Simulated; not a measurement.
# CuSb2 (built on the sites of a database entry of Sb2Au): phonon inputs changed

Aim: a phonon run on CuSb2 (built on the sites of a database entry of Sb2Au) at the usual settings, then tests of other inputs against it.

Method: DFT PBEsol, scalar-relativistic, plane waves, PAW.

Report form: the programs' logs are mostly left out.

The structure was built from a prototype and need not be the compound's stable phase.

### 1. Starting point

The structure is cubic, space group Fm-3m (No. 225). The conventional cell has a = 6.499 Å, b = 6.499 Å, c = 6.499 Å, α = 90.00°, β = 90.00°, γ = 90.00°. Nearest to Sb lie 4 Cu at 2.81 Å. Nearest to Cu lie 8 Sb at 2.81 Å. Farther neighbours are not listed.

### 2. Modes at Γ

The cell comes from relaxations at this level that are not shown. The zone centre comes first: it holds the modes that light can see, as far as symmetry allows. No field response is asked, since the mesh shows no gap.

File input.yaml:

```yaml
crystal:
  lattice:
    - [0.0, 3.249515603, 3.249515603]
    - [3.249515603, 0.0, 3.249515603]
    - [3.249515603, 3.249515603, 0.0]
  atoms:
    - { symbol: Sb, position: [0.25, 0.25, 0.25] }
    - { symbol: Sb, position: [0.75, 0.75, 0.75] }
    - { symbol: Cu, position: [0.0, 0.0, 0.0] }
kpoints:
  mp_grid: { grid: [10, 10, 10] }
hamiltonian:
  xc: pbesol
scf:
  occupations: { method: methfessel_paxton, width: 0.15 }
output:
  eigenvalues: true
phonons:
  method: dfpt
```

On the command line:

```console
> dft run input.yaml --threads 4 --pin off --max-ram 7168MiB --backend cpu --events-out ev --progress --plain --runs-dir out
```

Elapsed: 21 s, on 4 threads of Arm Neoverse V1, shared host; peak memory 0.99 GiB; 78 s of CPU time.

Numbers from this step:

| Item | Value |
| --- | --- |
| volume per atom | 22.88 Å³ |
| gap on the k-mesh | 0 eV |
| sum-rule residual before enforcement | 1.03e-4 eV/Å² |
| point group | m-3m |
| highest optical mode at the zone centre (no LO-TO term) | 118.2 cm⁻¹ |
| lowest optical zone-centre mode | 105.4 cm⁻¹ |

Patterns of degenerate modes are one choice out of their space. Modes at Γ, with each element's share of the kinetic energy:

```tsv
mode	frequency (cm⁻¹)	symmetry	Sb %	Cu %
1	0.0	acoustic	79	21
2	0.0	acoustic	79	21
3	0.0	acoustic	79	21
4	105.4	T1u	21	79
5	105.4	T1u	21	79
6	105.4	T1u	21	79
7	118.2	T2g	100	0
8	118.2	T2g	100	0
9	118.2	T2g	100	0
```

Displacements in mode 4 (105.4 cm⁻¹), the largest set to 1:
```
Sb1  0.01  0.04 -0.26
Sb2  0.01  0.04 -0.26
Cu3 -0.04 -0.14  1.00
```

Displacements in mode 9 (118.2 cm⁻¹), the largest set to 1:
```
Sb1  0.18 -1.00 -0.48
Sb2 -0.18  1.00  0.48
Cu3  0.00  0.00  0.00
```

Before it was imposed, the acoustic sum rule was missed by 1.0e-4 eV/Å². Small misses are needed for a sound result but don't prove that mesh and cutoff are converged. The lowest optical mode is real, 105 cm⁻¹.

### 3. The dispersion

Stability and thermal properties need the whole zone. Linear response on a 2×2×2 q mesh gives force constants as far as a supercell of that size would.

Edit input.yaml of step 2 so:

```diff
@@ -19 +19,8 @@
   method: dfpt
+  qmesh: [2, 2, 2]
+  temperatures: { t_max: 1000, t_step: 50 }
+  qpath:
+    path:
+      - [[0.0, 0.0, 0.0], [0.5, 0.0, 0.5], [0.625, 0.25, 0.625]]
+      - [[0.375, 0.375, 0.75], [0.0, 0.0, 0.0], [0.5, 0.5, 0.5], [0.5, 0.25, 0.75], [0.5, 0.0, 0.5]]
+    npoints: 10
```

The job ended after 1.7 min (4 threads; peak memory 1.7 GiB; 6.6 min of CPU time).

This step gave:

```
sum-rule residual before enforcement                    : 1.01e-4 eV/Å²
lowest frequency on the path                            : 0 cm⁻¹
highest frequency on the path or at a solved wavevector : 127.1 cm⁻¹
mean frequency                                          : 89.1 cm⁻¹
Debye temperature (second moment)                       : 173 K
logarithmic mean frequency                              : 84.1 cm⁻¹
lowest mode on the q mesh (acoustic modes at Γ apart)   : 51.79 cm⁻¹
zero-point energy per atom                              : 16.57 meV
heat capacity at 300 K                                  : 24.53 J/(mol atoms K)
vibrational entropy at 300 K                            : 47.78 J/(mol atoms K)
```

Frequencies (cm⁻¹) solved at each irreducible wavevector; negative means imaginary. Frequencies by wavevector, by row:

```tsv
q in reciprocal lattice units	star	mode 1	mode 2	mode 3	mode 4	mode 5	mode 6	mode 7	mode 8	mode 9
0 0 0	1	0	0	0	105.4	105.4	105.4	118.2	118.2	118.2
0 0 -0.5	4	51.8	51.8	72.2	90.5	90.5	112.6	120.2	123.7	123.7
0 -0.5 -0.5	3	55.6	55.6	66.7	71	71	94	116.6	116.6	119.2
```

Symmetry leaves 3 wavevectors to solve. The lowest mode among them, the acoustic zeros apart, lies at q = (0, 0, -0.5) and is real, 51.8 cm⁻¹.

### 4. Test: Raman on, field off

The change under test: Raman on, field off. Against the base run the input also has no q mesh and a cap on SCF iterations.

input.yaml, the sections that differ from step 3:

```yaml
scf:
  occupations: { method: methfessel_paxton, width: 0.15 }
  max_iter: 50
phonons:
  method: dfpt
  raman: true
  dielectric: false
# crystal, kpoints, hamiltonian, output: as in step 3
```

Wall time 0.01 s (4 threads); peak memory 0.15 GiB.

The program refused the input before any cycle.

The program's message: “Error: invalid value for `phonons.raman`: set without dielectric: true under method: dfpt — Raman tensors are formed of the response to a field; remove raman, or set dielectric: true”

The fault put into the input: Raman tensors without the field response.

### 5. Test: a typed displacement of 0.002 Å

The change under test: a typed displacement of 0.002 Å. A short step drowns in force noise and a long one picks up anharmonic terms. Against the base run the input also has finite displacements, to which this key belongs, in place of linear response, in a 2×2×2 supercell.

input.yaml, the sections that differ from step 4:

```yaml
scf:
  occupations: { method: methfessel_paxton, width: 0.15 }
phonons:
  method: fd
  supercell: [2, 2, 2]
  temperatures: { t_max: 1000, t_step: 50 }
  qpath:
    path:
      - [[0.0, 0.0, 0.0], [0.5, 0.0, 0.5], [0.625, 0.25, 0.625]]
      - [[0.375, 0.375, 0.75], [0.0, 0.0, 0.0], [0.5, 0.5, 0.5], [0.5, 0.25, 0.75], [0.5, 0.0, 0.5]]
    npoints: 10
  amplitude: 0.002
# crystal, kpoints, hamiltonian, output: as in step 4
```

It took 1.8 min on 4 threads; peak memory 3.7 GiB.

The run was cut off at the time limit after its SCF cycle had converged; no result of it is taken.

The program's message: “Warning: RAYON”

### 6. Test: a typed displacement of 0.0005 Å

The change under test: a typed displacement of 0.0005 Å. A short step drowns in force noise and a long one picks up anharmonic terms. Against the base run the input also has finite displacements, to which this key belongs, in place of linear response, in a 2×2×2 supercell.

Edit input.yaml of step 5 so:

```diff
@@ -26,2 +26,2 @@
     npoints: 10
-  amplitude: 0.002
+  amplitude: 0.0005
```

Wall time 1.8 min (4 threads); peak memory 3.7 GiB.

The run was cut off at the time limit after its SCF cycle had converged; no result of it is taken.

The program's message: “Warning: RAYON”

### 7. What came out

```yaml
highest_optical_mode_at_the_zone_centre_no_lo_to_term_base: 118 cm⁻¹
lowest_optical_zone_centre_mode_base: 105 cm⁻¹
```

With Raman on, field off the run was refused at the start: Raman tensors without the field response. With a typed displacement of 0.002 Å the run was stopped at its time limit after 110 s, which says nothing on the setting. With a typed displacement of 0.0005 Å the run was stopped at its time limit after 110 s, which says nothing on the setting. With no gap, or one that is small against the smearing, the frequencies hang on the k mesh and the smearing, most of all near Kohn anomalies. The phonon runs are without spin polarisation, although the cell has an odd electron count. Spin-orbit coupling is left out, which can matter for the heavy elements here. A phonon run warned that its eigensolver left some bands unconverged in a pass. The starting cell was built on a prototype and not taken from a measurement, so the phase need not exist. These are harmonic frequencies at zero temperature: anharmonic shifts, linewidths and thermal expansion are left out.

[Logs are printed without paths, hosts, clocks, repeated set-up lines and the standing remarks that a program may print on its own settings, such as how far it seeks lower states.]

[Hosts, paths, dates, database ids (printed as entryN), source tags and the programs' standing remarks are cut or masked in the printed files.]
